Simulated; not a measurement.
## Structural relaxation of random alloy of the zinc-blende GaAs-AlAs line, x = 0.375 (64 atoms)

Aim: bring random alloy of the zinc-blende GaAs-AlAs line, x = 0.375 (64 atoms) to a nearby minimum of the energy and see what moves.

Method: Kohn-Sham DFT, PBE, PAW (set soft_2), plane waves.

### Step 1. The starting structure

The cell holds 64 atoms: 20 Ga, 32 As and 12 Al. Cell: a = 11.485 Å, b = 11.485 Å, c = 11.485 Å, α = 90.0°, β = 90.0°, γ = 90.0°. It derives from GaAs (zinc-blende GaAs-AlAs) and AlAs, repeated 2×2×2. Zinc-blende GaAs-AlAs: 64 atoms, 12 of 32 Ga sites given to Al at random, cell and internal coordinates interpolated linearly between the end members (Vegard's rule); not relaxed, displaced by a Gaussian of 0.02 Å. Lattice constants are starting values near those of PBE.

What the set-up can't give: The host structure and its lattice constant were typed by rule, without a check against the phase diagram. Only the Γ point is sampled in the main run, in a cell whose shortest periodic width is 11 Å.

### Step 2. Single point at the start

A single point comes first, to see the forces before anything moves.

File input.yaml:

```yaml
crystal:
  lattice:
    - [11.485, 0.0, 0.0]
    - [0.0, 11.485, 0.0]
    - [0.0, 0.0, 11.485]
  atoms:
    - { symbol: Ga, position: [0.00283, 0.99893, 0.99908] }
    - { symbol: As, position: [0.12313, 0.12651, 0.12099] }
    - { symbol: Al, position: [0.00304, 0.24867, 0.25056] }
    - { symbol: As, position: [0.12457, 0.37755, 0.37141] }
    - { symbol: Al, position: [0.24944, 0.99933, 0.25197] }
    - { symbol: As, position: [0.37308, 0.1247, 0.37347] }
    - { symbol: Ga, position: [0.25007, 0.25101, 0.99808] }
    - { symbol: As, position: [0.37699, 0.37657, 0.12588] }
    - { symbol: Ga, position: [0.00157, 0.99881, 0.49979] }
    - { symbol: As, position: [0.12337, 0.12453, 0.62592] }
    - { symbol: Ga, position: [0.9988, 0.24931, 0.7488] }
    - { symbol: As, position: [0.12353, 0.37383, 0.87498] }
    - { symbol: Al, position: [0.24805, 0.00041, 0.75289] }
    - { symbol: As, position: [0.37629, 0.12467, 0.87345] }
    - { symbol: Ga, position: [0.2487, 0.25295, 0.50009] }
    - { symbol: As, position: [0.37389, 0.37533, 0.62866] }
    - { symbol: Al, position: [0.00021, 0.50107, 0.00052] }
    - { symbol: As, position: [0.12439, 0.62301, 0.12439] }
    - { symbol: Ga, position: [0.99964, 0.75102, 0.25146] }
    - { symbol: As, position: [0.12662, 0.8755, 0.37654] }
    - { symbol: Al, position: [0.24869, 0.50218, 0.25089] }
    - { symbol: As, position: [0.37448, 0.62585, 0.37487] }
    - { symbol: Al, position: [0.25197, 0.75265, 0.00381] }
    - { symbol: As, position: [0.37257, 0.87249, 0.12412] }
    - { symbol: Ga, position: [0.00028, 0.50153, 0.50055] }
    - { symbol: As, position: [0.12148, 0.62447, 0.62644] }
    - { symbol: Ga, position: [0.0004, 0.75133, 0.74961] }
    - { symbol: As, position: [0.12465, 0.87532, 0.87571] }
    - { symbol: Al, position: [0.25035, 0.50021, 0.74883] }
    - { symbol: As, position: [0.37566, 0.62521, 0.87697] }
    - { symbol: Ga, position: [0.25209, 0.75032, 0.49935] }
    - { symbol: As, position: [0.37389, 0.87574, 0.62513] }
    - { symbol: Ga, position: [0.4994, 8.0e-05, 0.99892] }
    - { symbol: As, position: [0.62622, 0.12422, 0.12713] }
    - { symbol: Ga, position: [0.5007, 0.25103, 0.24809] }
    - { symbol: As, position: [0.62529, 0.37629, 0.37334] }
    - { symbol: Al, position: [0.74954, 6.0e-05, 0.24761] }
    - { symbol: As, position: [0.87555, 0.12647, 0.3735] }
    - { symbol: Ga, position: [0.75061, 0.24771, 0.99993] }
    - { symbol: As, position: [0.87219, 0.37695, 0.12571] }
    - { symbol: Al, position: [0.49996, 0.99865, 0.50222] }
    - { symbol: As, position: [0.62843, 0.12176, 0.62715] }
    - { symbol: Ga, position: [0.50283, 0.25059, 0.74791] }
    - { symbol: As, position: [0.6265, 0.37468, 0.87395] }
    - { symbol: Al, position: [0.74786, 0.00096, 0.75138] }
    - { symbol: As, position: [0.87391, 0.12591, 0.87301] }
    - { symbol: Al, position: [0.7514, 0.25008, 0.49968] }
    - { symbol: As, position: [0.87482, 0.37651, 0.62631] }
    - { symbol: Ga, position: [0.50092, 0.50024, 0.00014] }
    - { symbol: As, position: [0.62608, 0.6254, 0.12619] }
    - { symbol: Ga, position: [0.49946, 0.74576, 0.25181] }
    - { symbol: As, position: [0.62881, 0.87577, 0.37483] }
    - { symbol: Ga, position: [0.74976, 0.49979, 0.25003] }
    - { symbol: As, position: [0.87305, 0.6241, 0.37326] }
    - { symbol: Ga, position: [0.75043, 0.74948, 0.00086] }
    - { symbol: As, position: [0.8747, 0.87672, 0.12537] }
    - { symbol: Ga, position: [0.50381, 0.4967, 0.49887] }
    - { symbol: As, position: [0.62657, 0.6294, 0.62457] }
    - { symbol: Al, position: [0.50008, 0.74961, 0.75232] }
    - { symbol: As, position: [0.6245, 0.87618, 0.87444] }
    - { symbol: Ga, position: [0.74778, 0.50055, 0.75088] }
    - { symbol: As, position: [0.87725, 0.62481, 0.87392] }
    - { symbol: Ga, position: [0.75098, 0.75042, 0.50049] }
    - { symbol: As, position: [0.87487, 0.87702, 0.62564] }
kpoints:
  mp_grid: { grid: [1, 1, 1] }
hamiltonian:
  xc: pbe
scf:
  occupations: { method: fermi_dirac, width: 0.025 }
output:
  forces: true
```

Started as:

```console
dft run input.yaml --threads 4 --pin off --max-ram 8192MiB --backend cpu --events-out ev --progress --plain --runs-dir out
```

Numbers of over 12 decimals in the logs are rounded to 6 here.

Output:

```text
Engine: dft, x86_64-unknown-linux-gnu
Pseudopotentials: kind: paw
Pseudopotential: Ga, paw, valence charge 13, recommended cutoff 420 eV (normal), Ga.paw
Pseudopotential: As, paw, valence charge 15, recommended cutoff 420 eV (normal), As.paw
Pseudopotential: Al, paw, valence charge 3, recommended cutoff 420 eV (normal), Al.paw
[... 5 lines on functional and potentials left out ...]
Crystal: 64 atoms, lattice volume = 1514.932 Å³
Basis set: ecut = 420 eV, 29423 PW (Γ), exchange–correlation on 160×160×160 points (8 copies of the dense FFT grid, shifted against one another)
Bands: 452, of which v1, the nominal top of the filled ones, is band 388 counted from 1 (387 counted from 0)
Symmetry: 1 space group operations
Space group: P1 (ITA 1), of the structure as read, at distance tolerance 1.1e-4 Å
k-points: 1
[... 7 lines on functional and potentials left out ...]
Initial density: superposition of atomic densities (neutral atoms: chi_scale 0, normalization atom), corrected by the library's trained network
Initial wavefunctions: pseudopotential atomic-orbital guess
Functional: x = pbe(κ = 0.804, μ = 0.219515), c = pbe(β = 0.066725)
SCF iter   1: F=—  HF=-237526.860722 eV  |F-HF|=—  |Δ(HF+E_count)|=         —  Δρ=1.55e-3  dr2=3.12e-2  ethr=1.77e-3  ⟨swp⟩=6.0  Hψ=1637  notcnv=0  defer=11
preconditioner: auto → Resta (q_TF=auto, 2.440 Å⁻¹)  ε∞=3.6  [insulator: Δε(μ)=0.692 eV  Ē_g=12.587 eV  σ=0.025 eV  W_gap=1.00  n_scr=364 (ndim 8)  ℏωp=20.4 eV  f_vac=0.060  D(μ)=0.00/eV (n_scr^D=0)  ε∞_Penn≈3.6]
SCF iter   2: F=—  HF=-237526.834353 eV  |F-HF|=—  |Δ(HF+E_count)|=   2.64e-2  Δρ=6.94e-4  dr2=6.88e-3  ethr=4.02e-6  ⟨swp⟩=2.0  Hψ=912  notcnv=0  defer=47
SCF iter   3: F=—  HF=-237526.834983 eV  |F-HF|=—  |Δ(HF+E_count)|=   6.30e-4  Δρ=4.06e-4  dr2=1.56e-3  ethr=8.86e-7  ⟨swp⟩=2.0  Hψ=786  notcnv=0  defer=45
automatic band count: iteration 3 solves 450 bands in place of 452: the levels show a gap, and the empty bands left out lie too high to hold charge; the band table lists the bands solved (type scf.n_extra_bands for more)
SCF iter   4: F=—  HF=-237526.834029 eV  |F-HF|=—  |Δ(HF+E_count)|=   9.53e-4  Δρ=1.16e-4  dr2=1.81e-4  ethr=2.01e-7  ⟨swp⟩=2.0  Hψ=626  notcnv=0  defer=45
SCF iter   5: F=—  HF=-237526.834086 eV  |F-HF|=—  |Δ(HF+E_count)|=   5.70e-5  Δρ=3.26e-5  dr2=1.95e-5  ethr=2.33e-8  ⟨swp⟩=2.0  Hψ=786  notcnv=0  defer=45
SCF iter   6: F=—  HF=-237526.834860 eV  |F-HF|=—  |Δ(HF+E_count)|=   7.73e-4  Δρ=2.32e-5  dr2=5.69e-6  ethr=2.51e-9  ⟨swp⟩=2.0  Hψ=786  notcnv=0  defer=45
SCF iter   7: F=—  HF=-237526.834862 eV  |F-HF|=—  |Δ(HF+E_count)|=   2.51e-6  Δρ=4.02e-6  dr2=3.52e-7  ethr=7.33e-10  ⟨swp⟩=2.0  Hψ=786  notcnv=0  defer=45
SCF iter   8: F=-237526.834863 eV  HF=-237526.834863 eV  |F-HF|=6.18e-8  |Δ(HF+E_count)|=   6.15e-7  Δρ=2.00e-6  dr2=4.97e-8  ethr=1.29e-11  ⟨swp⟩=4.0  Hψ=1457  notcnv=0
SCF 1 converged in 8 iterations: F = -237526.834863 eV  dr2 = 4.97e-8
  greatest PAW one-centre occupation: 0.999 electrons in one spin orbital (limit 2), on the As atom at site 49 (counted from 0), in its partial waves of l = 2
SCF converged after 8 iterations
Free energy (F): -237526.834863 eV
Harris-Foulkes:  -237526.834863 eV  (|F-HF|=6.18e-8)
Internal energy: -237526.834861 eV  (E = F + TS)
E sigma→0 (E₀):  -237526.834862 eV
Entropy (-TS):   -0.000002 eV (-0.000 meV/atom)
Fermi energy:    7.358763 eV
--- Per-component energies (eV) ---
  E_band       = -9876.408224
  E_kinetic    = 5886.029207
  E_local      = -111112.212013  (includes V_loc(G=0)·N_el)
  E_nonlocal   = -12823.699360
  E_hartree    = 56549.643793
  E_xc         = -4376.497680
  E_vxc        = -4022.905797  (∫ρ·V_xc dr)
  E_paw        = -104146.284902  (= ΣΔE_a)
  E_vpaw       = -902.852695  (= ΣTr[D̂ρ^β])
  E_aug_tail   = -0.002130  (compensation charges beyond the density's cutoff)
  E_ewald      = -67503.811776
  E_smearing   = -0.000002  (= −TS)
  E_closure    = 0.000000  (closes the sum)
  Σ components = -237526.834863   (vs F -237526.834863, Δ=0.00e0)
--- Forces (eV/Å), atoms counted from 1 ---
  atom   1  Ga    -0.46906334     0.17149915    -0.06377125
  atom   2  As     0.40951905    -0.20430295     0.45177374
  atom   3  Al    -0.41063347     0.22411209    -0.26976362
  atom   4  As     0.06544525    -0.09533705     0.35614040
  atom   5  Al    -0.09738657     0.14237079    -0.46666236
  atom   6  As     0.27668866     0.07590137     0.26782033
  atom   7  Ga     0.18601545     0.01380932     0.07102240
  atom   8  As    -0.32385789     0.00830786    -0.05960484
  atom   9  Ga    -0.22608011     0.18166441     0.00861259
  atom  10  As     0.23983195     0.04737490    -0.06759455
  atom  11  Ga    -0.00573370     0.10518061     0.05467178
  atom  12  As     0.10351653     0.25908678    -0.13743792
  atom  13  Al     0.11484677     0.00620806    -0.26802426
  atom  14  As    -0.05830092     0.14736315     0.03050256
[...]
atom  63  Ga     0.19088163     0.09313831    -0.10824887
  atom  64  As    -0.03309635    -0.04604688     0.05115465
  max |Σ_I F_I| component: 3.34e-6 eV/Å
```

Wall time 36 s (4 threads of Intel Xeon at 2.50GHz (Skylake/Cascade Lake), shared host); peak memory 2.1 GiB.

The run gave:

* free energy: -237526.8349 eV
* free energy per atom: -3711.3568 eV/atom
* SCF cycles: 8
* r.m.s. force component: 0.2142 eV/Å
* longest force: 0.7919 eV/Å
* Fermi energy: 7.359 eV

The r.m.s. force component of 0.21 eV/Å sets the starting point.

Length of the force by element:

```
element  coordination  atoms  mean length of the force (eV/Å)  spread   least   most
     Al           all     12                            0.382   0.165  0.0854  0.764
     As           all     32                            0.361   0.162  0.0764  0.792
     Ga           all     20                            0.262   0.134   0.119  0.587
```

### Step 3. Cell and atoms relaxed

The cell is relaxed with the atoms, since the starting lattice needn't suit this functional.

input.yaml, as its differences from that of step 2:

```diff
@@ -15 +15,5 @@
   forces: true
+relax:
+  f_tol: 0.04
+  max_steps: 150
+  cell: {}
```

Output:

```text
[...]
Crystal: 64 atoms, lattice volume = 1514.932 Å³
Basis set: ecut = 420 eV, 29423 PW (Γ), exchange–correlation on 160×160×160 points (8 copies of the dense FFT grid, shifted against one another)
Bands: 466, of which v1, the nominal top of the filled ones, is band 388 counted from 1 (387 counted from 0)
Symmetry: 1 space group operations
[...]
k-points: 1
[...]
SCF iter   1: F=—  HF=-237526.860225 eV  |F-HF|=—  |Δ(HF+E_count)|=         —  Δρ=1.54e-3  dr2=3.12e-2  ethr=1.77e-3  ⟨swp⟩=6.0  Hψ=1712  notcnv=0  defer=12
[...]
SCF iter   8: F=-237526.834863 eV  HF=-237526.834863 eV  |F-HF|=6.63e-8  |Δ(HF+E_count)|=   5.08e-7  Δρ=1.98e-6  dr2=4.96e-8  ethr=1.29e-11  ⟨swp⟩=4.0  Hψ=1618  notcnv=0
SCF 1 converged in 8 iterations: F = -237526.834863 eV  dr2 = 4.96e-8
[...]
relax step   1: F+E_penalty+E_count = -237526.83486262 eV  Δ(F+E_penalty+E_count) = +0.000e0 eV  max|allowed force component| = 5.685e-1 eV/Å  Δτ_max = 0.0000 Å  P = +0.076 GPa  Ω = 1514.932 Å³  (8 SCF iters, dr2 threshold 1.00e-7 eV, accepted)
[...]
relax step   2: F+E_penalty+E_count = -237527.12497814 eV  Δ(F+E_penalty+E_count) = -2.901e-1 eV  max|allowed force component| = 1.315e-1 eV/Å  Δτ_max = 0.0769 Å  P = +0.090 GPa  Ω = 1513.375 Å³  energy of the carried Pulay correction = +3.378e-4 eV  (6 SCF iters, dr2 threshold 6.40e-6 eV, accepted)
[...]
relax step   3: F+E_penalty+E_count = -237527.14715688 eV  Δ(F+E_penalty+E_count) = -2.218e-2 eV  max|allowed force component| = 5.483e-3 eV/Å  Δτ_max = 0.0266 Å  P = +0.021 GPa  Ω = 1514.920 Å³  energy of the carried Pulay correction = +2.489e-6 eV  (6 SCF iters, dr2 threshold 1.08e-6 eV, accepted)
[...]
relax step   4: F+E_penalty+E_count = -237527.14715705 eV  Δ(F+E_penalty+E_count) = -1.744e-7 eV  max|allowed force component| = 5.493e-3 eV/Å  Δτ_max = 0.0000 Å  P = +0.021 GPa  Ω = 1514.920 Å³  stress off target by 2.84e-2 GPa  SCF on the basis re-selected at this cell (its energy is not comparable with the rows above)  (5 SCF iters)
basis re-selected at this cell: Δ(F+E_penalty+E_count) = -1.744e-7 eV, ΔP = -0.000 GPa vs the last step (what re-selecting the basis moved, of the pressure what is left beyond the Pulay correction that the steps carried, after the strain that the cell walked since its last selection, [...]
SCF converged after 5 iterations
Free energy (F): -237527.147157 eV
[...]
Internal energy: -237527.147156 eV  (E = F + TS)
E sigma→0 (E₀):  -237527.147156 eV
Entropy (-TS):   -0.000002 eV (-0.000 meV/atom)
Fermi energy:    7.354158 eV
[...]
--- Forces (eV/Å), atoms counted from 1 ---
  atom   1  Ga    -0.00005053     0.00271292     0.00086173
  atom   2  As    -0.00070804    -0.00217002    -0.00118979
  atom   3  Al     0.00296131     0.00132893    -0.00111764
  atom   4  As    -0.00317418     0.00180993    -0.00094323
  atom   5  Al    -0.00261200     0.00334195    -0.00051488
  atom   6  As    -0.00113415    -0.00262002    -0.00046014
  atom   7  Ga    -0.00049248     0.00076693     0.00148534
  atom   8  As     0.00124509     0.00047403    -0.00003233
  atom   9  Ga    -0.00197843     0.00178518    -0.00227477
  atom  10  As     0.00064365    -0.00208694     0.00087228
  atom  11  Ga     0.00012238     0.00037633     0.00047944
  atom  12  As     0.00064168     0.00082170     0.00100615
  atom  13  Al     0.00270195    -0.00098939    -0.00049332
  atom  14  As    -0.00158202    -0.00132574    -0.00090065
[...]
atom  63  Ga     0.00175792     0.00549343    -0.00070105
  atom  64  As     0.00034575     0.00037063     0.00092878
  max |Σ_I F_I| component: 2.99e-6 eV/Å
--- Stress (GPa, compression-positive) ---
        0.025981       0.002289      -0.005733
        0.002289       0.021524       0.005827
       -0.005733       0.005827       0.015045
  P = ⅓ Tr σ = 0.0209 GPa (0.209 kbar)
--- Relaxed structure (3 steps of the walk, 3 accepted, 1 SCFs on fresh bases) ---
  F+E_penalty+E_count = -237527.14715705 eV   max|allowed force component| = 5.493e-3 eV/Å   (the final SCF, on the basis selected at the relaxed cell)
  cell:  # Å, volume = 1514.9200 Å³
    - [11.483978, -0.000436423, 0.000714295]
    - [-0.000436423, 11.484849, -0.000483511]
    - [0.000714295, -0.000483511, 11.486086]
  atoms:
    - { symbol: Ga, position: [0.000386804, 1.000213, 1.000122] }
    - { symbol: As, position: [0.125278, 0.125250, 0.125919] }
    - { symbol: Al, position: [-4.6224501676039086e-5, 0.250098, 0.250190] }
    - { symbol: As, position: [0.125278, 0.375156, 0.374259] }
[...]
- { symbol: As, position: [0.874752, 0.875654, 0.625591] }
```

Wall time 2 min (4 threads); peak memory 2.2 GiB; 6.7 min of CPU time.

The steps of the relaxation:

```
step  energy less that of the first step (eV)  largest force component (eV/Å)  pressure (GPa)  volume (Å³)
   1                                   0.0000                          0.5685            0.08      1514.93
   2                                  -0.2901                          0.1315            0.09      1513.37
   3                                  -0.3123                          0.0055            0.02      1514.92
  4*                                  -0.3123                          0.0055            0.02      1514.92
```

Relaxation steps marked * repeat the geometry before them on a plane-wave basis chosen anew for their cell, so energy and pressure can jump there.

```
     cell as run  before   after  change
           a (Å)  11.485  11.484  -0.0 %
           b (Å)  11.485  11.485  -0.0 %
           c (Å)  11.485  11.486  +0.0 %
volume (Å³/atom)   23.67   23.67  -0.0 %
```

The atoms that moved most (Å, as changes of fractional coordinates times the final cell):

```
atom      dx      dy      dz  length
 As2   0.025  -0.014   0.057   0.063
Ga57  -0.041   0.041   0.013   0.059
Ga51   0.007   0.053  -0.020   0.057
Al23  -0.021  -0.030  -0.042   0.056
As42  -0.033   0.035  -0.028   0.055
As58  -0.021  -0.045   0.011   0.051
As26   0.048   0.005  -0.012   0.050
As40   0.042  -0.019  -0.007   0.047
```

The relaxation changed the energy by -4.88 meV/atom, and atoms moved by 0.031 Å r.m.s., 0.063 Å at most.

### Step 4. Structure statistics after relaxation

Bonds before and after, by the cutoffs listed below:

```
 pair  bonds before  bonds after  mean before (Å)  mean after (Å)  spread before (Å)  spread after (Å)
As-Ga            80           80            2.488           2.490              0.024             0.002
As-Al            48           48            2.484           2.481              0.030             0.002
```

Density 4.51 g/cm³, 23.67 Å³ an atom.

g(r), total and by pair (bins of 0.2 Å):

```
r (Å)  total  As-As  As-Ga  As-Al  Ga-Ga  Ga-Al  Al-Al
 2.40   6.15   0.00  12.30  12.30   0.00   0.00   0.00
 2.60   0.00   0.00   0.00   0.00   0.00   0.00   0.00
 2.80   0.00   0.00   0.00   0.00   0.00   0.00   0.00
 3.00   0.00   0.00   0.00   0.00   0.00   0.00   0.00
 3.20   0.00   0.00   0.00   0.00   0.00   0.00   0.00
 3.40   0.00   0.00   0.00   0.00   0.00   0.00   0.00
 3.60   0.00   0.00   0.00   0.00   0.00   0.00   0.00
 3.80   0.00   0.00   0.00   0.00   0.00   0.00   0.00
 4.00   6.80  13.65   0.00   0.00  13.05  14.50  12.10
 4.20   0.00   0.00   0.00   0.00   0.00   0.00   0.00
 4.40   0.00   0.00   0.00   0.00   0.00   0.00   0.00
 4.60   0.00   0.00   0.00   0.00   0.00   0.00   0.00
 4.80   4.96   0.00   9.90   9.90   0.00   0.00   0.00
 5.00   0.00   0.00   0.00   0.00   0.00   0.00   0.00
 5.20   0.00   0.00   0.00   0.00   0.00   0.00   0.00
 5.40   0.00   0.00   0.00   0.00   0.00   0.00   0.00
 5.60   0.00   0.00   0.00   0.00   0.00   0.00   0.00
 5.80   1.72   3.44   0.00   0.00   3.50   3.37   3.58
 6.00   0.00   0.00   0.00   0.00   0.00   0.00   0.00
 6.20   2.88   0.00   5.75   5.75   0.00   0.00   0.00
 6.40   0.00   0.00   0.00   0.00   0.00   0.00   0.00
 6.60   0.00   0.00   0.00   0.00   0.00   0.00   0.00
 6.80   0.00   0.00   0.00   0.00   0.00   0.00   0.00
 7.00   4.58   9.15   0.00   0.00   8.80   9.75   8.15
 7.20   0.00   0.00   0.00   0.00   0.00   0.00   0.00
 7.40   2.70   0.00   5.40   5.40   0.00   0.00   0.00
 7.60   0.00   0.00   0.00   0.00   0.00   0.00   0.00
 7.80   0.00   0.00   0.00   0.00   0.00   0.00   0.00
```

Bonds by pair of elements; cutoffs follow the first minimum of g(r), held within bounds set by covalent radii, and pairs that aren't listed don't count as bonded:

```
pair A-B  cutoff (Å)  bonds  mean length (Å)  spread (Å)  shortest (Å)  B about A  A about B
   As-Ga        2.88     80             2.49       0.002          2.49        2.5          4
   As-Al        2.88     48             2.48       0.002          2.48        1.5          4
```

How many atoms have how many bonded neighbours:

```
element  mean   4
     Al     4  12
     As     4  32
     Ga     4  20
```

Bond angles, per cent of each kind in bins of 5°:

```
angle (°)  As-Ga-As  Al-As-Ga  Ga-As-Ga  As-Al-As  Al-As-Al
  105–110     100.0     100.0     100.0     100.0     100.0
```

Bond angles (no mean is given where the spread exceeds 20°):

```
   angle  count  mean (°)  spread (°)
As-Ga-As    120       110         0.2
Al-As-Ga     96       110         0.2
Ga-As-Ga     72       109         0.1
As-Al-As     72       110         0.2
Al-As-Al     24       110         0.1
```

Rings of the network by King's shortest-path rule, up to 12 atoms, one path for each pair of neighbours; H, halogens, alkali and alkaline-earth atoms are left out, and the last column divides by all other atoms, bonded or not:

```
ring size (atoms)  rings  per network atom
                6    128                 2
```

By these cutoffs all Al atoms have 4, all As atoms have 4 and all Ga atoms have 4 bonded neighbours. The As-Ga-As angle averages 110° with a spread of 0.2°. All rings counted have 6 atoms.

(Part 1 of 3 ends here.)

[Logs are printed without paths, hosts, clocks, repeated set-up lines and the standing remarks that a program may print on its own settings, such as how far it seeks lower states.]

[Hosts, paths, dates, database ids (printed as entryN), source tags and the programs' standing remarks are cut or masked in the printed files.]
